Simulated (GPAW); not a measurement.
# 1T-BiSeBr monolayer: work function by functional and basis, part 2 of 2

Aim: the work function of both faces of 1T-BiSeBr monolayer, and its spread over functionals and bases. Where a layer proves gapped, the work function hangs on where the smearing puts the Fermi level, and the band edges take its place.

GPAW 26.7.0; GPAW, PAW setups; layer in a repeated cell with vacuum, relaxation of atoms and in-plane cell (the session's first sound run).

So far, upper work function (eV): step 3 (the slab's potential, PBE, GPAW) 5.37; step 6 (GPAW, PAW setups) 5.56; step 7 (RPBE) 5.25; step 8 (LDA) 5.66; step 9 (mode fd, grid spacing 0.18 Å, PBE, GPAW) 5.37.

**10. Atomic orbitals: mode = "lcao"**

Atom-centred orbitals end a few angstrom from the surface, which tests how much the density's tail matters.

Contents of run.py:

```python
import json
import numpy as np
from ase import Atoms
from gpaw import GPAW

slab = Atoms(
    ['Br', 'Bi', 'Se'],
    positions=[
        [2.09169, 1.20764, 9.00000],
        [0.00000, -0.00000, 10.91660],
        [0.00000, 2.41528, 12.46638]],
    cell=[[4.18339, -0.0, 0.0], [-2.09169, 3.62292, 0.0], [0.0, 0.0, 21.4664]],
    pbc=[True, True, False])

slab.calc = GPAW(mode='lcao', basis='dzp', h=0.18, xc='PBE', kpts={'size': (9, 9, 1), 'gamma': True},
                 occupations={'name': 'fermi-dirac', 'width': 0.05}, nbands='120%',
                 convergence={'density': 1e-05}, maxiter=200,
                 poissonsolver={'dipolelayer': 'xy'},
                 symmetry={'tolerance': 1e-3}, txt='slab.txt')
result = {}
energy = slab.get_potential_energy()
fermi = slab.calc.get_fermi_level()
v = slab.calc.get_electrostatic_potential().mean((0, 1)) - fermi
n = slab.calc.get_pseudo_density().mean((0, 1))
L = slab.cell[2, 2]
z = np.arange(len(v)) * L / len(v)
low, high = slab.positions[:, 2].min(), slab.positions[:, 2].max()
below, above = np.interp([low - 6.8, high + 6.8], z, v)
slopes = [np.interp(x, z, np.gradient(v, z)) for x in (low - 6.8, high + 6.8)]
eps = np.array([[slab.calc.get_eigenvalues(k, s) for k in range(len(slab.calc.get_ibz_k_points()))]
                for s in range(slab.calc.get_number_of_spins())]) - fermi
top, bottom = eps[eps < 0].max(), eps[eps > 0].min()
dipole = slab.get_dipole_moment()[2]
print(f'energy {energy:.4f} eV, Fermi level {fermi:.4f} eV, dipole {dipole:.5f} e A')
print(f'potential 6.8 A off the faces, from the Fermi level: lower {below:.4f} eV, upper {above:.4f} eV')
print(f'slope of the potential there: lower {slopes[0]:.5f}, upper {slopes[1]:.5f} eV/A')
print(f'nearest levels on the mesh: {top:.4f} and {bottom:.4f} eV')
print('magnetic moment', round(slab.get_magnetic_moment(), 3))
result.update(energy=energy, fermi=fermi, dipole=dipole, below=below, above=above, slopes=slopes, edges=[top, bottom],
              z=z.tolist(), v=v.tolist(), n=n.tolist(), positions=slab.positions.tolist(),
              forces=slab.get_forces(apply_constraint=False).tolist(), moments=slab.get_magnetic_moments().tolist())
json.dump(result, open('result.json', 'w'))
```

Run with:

```sh
> OMP_NUM_THREADS=1 OPENBLAS_NUM_THREADS=1 python run.py
```

It took 19 s on 1 thread of Arm Neoverse V1, shared host; peak memory 0.29 GiB.

This step gave:

| Item | Value |
| --- | --- |
| dipole along the normal | 0.02658 e·Å |
| levels nearest the Fermi level on the mesh | -0.8591, 0.7458 eV from the Fermi level |
| upper work function | 5.179 eV |
| lower work function | 5.496 eV |
| upper ionisation energy | 6.038 eV |

Table of electrostatic potential energy of an electron (without an applied field's), less the Fermi level, planar mean by z:

```csv
z (Å),"electrostatic potential energy of an electron (without an applied field's), less the Fermi level, planar mean (eV)"
0,5.34
1,5.50
2,5.50
3,5.50
4,5.50
5,5.50
6,5.50
7,5.48
8,4.11
9,-8.68
10,-1.19
11,-14.6
12,-5.83
13,-1.49
14,4.91
15,5.18
16,5.18
17,5.18
18,5.18
19,5.18
20,5.18
21,5.18
```

The highest filled level lies 0.859 eV under the Fermi level, so the ionisation energy from the upper face is 5.179 + 0.859 = 6.038 eV, against 6.207 eV in the base run.

**11. The ladder**

Times are for 1 thread of Arm Neoverse V1, shared host. The series side by side:

```csv
no.,run,upper ionisation energy (eV),time,memory (GiB)
1,pw,6.207,29 s,0.23
2,revPBE,6.127,29 s,0.23
3,vdW DF2,6.534,44 s,0.43
4,optPBE vdW,6.408,44 s,0.43
5,RPBE,6.132,28 s,0.23
6,LDA,6.429,27 s,0.22
7,fd,6.205,99 s,0.55
8,lcao,6.038,19 s,0.29
```

**12. Side by side**

Results and costs are gathered.

This step: comparison of work functions, dipole and cost (GPAW 26.7.0).

Ladder, by row:

```csv
step,code,"work function, upper (eV)","work function, lower (eV)",dipole (e Å),wall time (s),peak memory (GiB),threads
pw,GPAW,5.373,5.744,0.03118,29.43,0.23,1
revPBE,GPAW,5.258,5.627,0.03102,29.42,0.23,1
vdW-DF2,GPAW,5.714,6.091,0.03172,43.64,0.43,1
optPBE-vdW,GPAW,5.56,5.931,0.03122,44.08,0.43,1
RPBE,GPAW,5.254,5.624,0.03115,27.91,0.23,1
LDA,GPAW,5.665,6.051,0.03246,26.91,0.22,1
fd,GPAW,5.371,5.744,0.03125,99.42,0.55,1
lcao,GPAW,5.179,5.496,0.02658,19.01,0.29,1
```

**13. A changed run**

One more run, with changed settings.

This step: GPAW, PAW setups; slab in vacuum (GPAW 26.7.0).

Edit run.py of step 10 so:

```diff
@@ -14,5 +14,5 @@
 
-slab.calc = GPAW(mode='lcao', basis='dzp', h=0.18, xc='PBE', kpts={'size': (9, 9, 1), 'gamma': True},
-                 occupations={'name': 'fermi-dirac', 'width': 0.05}, nbands='120%',
-                 convergence={'density': 1e-05}, maxiter=200,
+slab.calc = GPAW(mode='fd', h=0.4, xc='PBE', kpts={'size': (9, 9, 1), 'gamma': True},
+                 occupations={'name': 'fermi-dirac', 'width': 0.05}, nbands='160%',
+                 convergence={'density': 1e-05}, maxiter=100,
                  poissonsolver={'dipolelayer': 'xy'},
```

Elapsed: 11 s, on 1 thread; peak memory 0.14 GiB.

The run finished. A setting was moved off its sound value on purpose, so it serves as a test and not as the result.

The fault put into the input: a grid far too coarse (mode = "fd" and h = 0.4).

The two runs compared:

```csv
quantity,this run,sound run,difference
dipole along the normal (e·Å),0.039250,0.031182,0.00807
upper work function (eV),5.2520,5.3734,-0.121
lower work function (eV),5.7199,5.7440,-0.0242
upper ionisation energy (eV),6.1068,6.2074,-0.101
```

One result that differs is the dipole along the normal, 0.0393 e·Å against 0.0312 e·Å.

**14. What came out**

* work function, upper and lower face (Fermi level placed in the gap by the smearing): 5.373 and 5.744 eV
* ionisation energy from the upper face (highest filled level on the mesh): 6.21 eV
* electron affinity from the upper face (lowest empty Kohn-Sham level on the mesh): 4.65 eV
* dipole along the normal: 0.0312 e Å

With plane waves and PBE the ionisation energy from the upper face is 6.21 eV and the Kohn-Sham electron affinity 4.65 eV. The two faces differ by 0.37 eV, the step that the slab's dipole makes (e p/(ε0 A) gives 0.37 eV), so the dipole layer is needed. The levels nearest the Fermi level on the mesh lie 1.56 eV apart, so the slab is gapped there: the smearing puts the Fermi level inside the gap, and from either face the ionisation energy is the work function plus 0.83 eV. Both are Kohn-Sham levels on the mesh, and semilocal gaps are too small, so the affinity tends to come out too large and the ionisation energy too small. Work functions of a gapped slab move with the place of the Fermi level in the gap; over the runs without a planted fault the highest filled level on the mesh lies 6.04 (lcao) to 6.53 eV (vdW-DF2) under the upper vacuum level. With elements this heavy, spin-orbit coupling can move band edges by tenths of an eV. The relaxation of atoms and cell ran in a fully periodic cell without the dipole layer, so the atoms of this polar layer felt a small spurious field. The layer's cell and atoms come from the relaxation; spin-orbit coupling and temperature are left out.

[Logs are printed without paths, hosts, clocks, repeated set-up lines and the standing remarks that a program may print on its own settings, such as how far it seeks lower states.]

[Hosts, paths, dates, database ids (printed as entryN), source tags and the programs' standing remarks are cut or masked in the printed files.]
